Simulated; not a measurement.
Computed results, one entry a study.

## Mo in Au(111), 2x2: scattering by a point defect

The cell holds 44 atoms: 43 Au and 1 Mo. Its edges and angles: a = 5.768 Å, b = 5.768 Å, c = 25.954 Å, α = 86.8°, β = 93.2°, γ = 120.0°. It derives from Au. Regions: lead, 24 atoms (24 Au); scattering region, 20 atoms (19 Au and 1 Mo). The structure is stacked along c, and the current runs across the ab planes.

```
method                                                          : plane-wave DFT, PBE, PAW files; ballistic transport by layer matching (Landauer), zero bias; PAW set soft_1 (and 1 further level or step)
program                                                         : unnamed code
settings of one run                                             : cutoff 420 eV, 5×5×1 k-mesh, Fermi-Dirac occupations, smearing width 0.1 eV, face Au(111), defect Mo, site substitutional, lateral cell 2x2, PAW set soft 1
cost                                                            : 1 run, 10 min in all on 4 threads of Arm Neoverse V1, shared host (the runs of this entry)
notes                                                           : This run has no spin polarisation although its electron count is odd. Spin-orbit coupling is left out, which matters for Au.
share of channels that pass, rigid                              : 0.417
area resistance, rigid                                          : 1.63 fΩ m²
resistivity per at.% from the area resistance, times 3/4, rigid : 20.8 µΩ cm
```

The plane of defects adds 1.6 fΩ m². Scaled to one atomic per cent that is 28 µΩ cm as it stands and 21 with the factor 3/4 for isotropic scattering on a spherical Fermi surface; with the reflection in place of the resistance taken as linear in the density it would be 8.7. These are rough estimates of the dilute value, not bounds. One Mo in each 2x2 cell reflects 58 % of the lead's channels.

[Logs are printed without paths, hosts, clocks, repeated set-up lines and the standing remarks that a program may print on its own settings, such as how far it seeks lower states.]

[Hosts, paths, dates, database ids (printed as entryN), source tags and the programs' standing remarks are cut or masked in the printed files.]
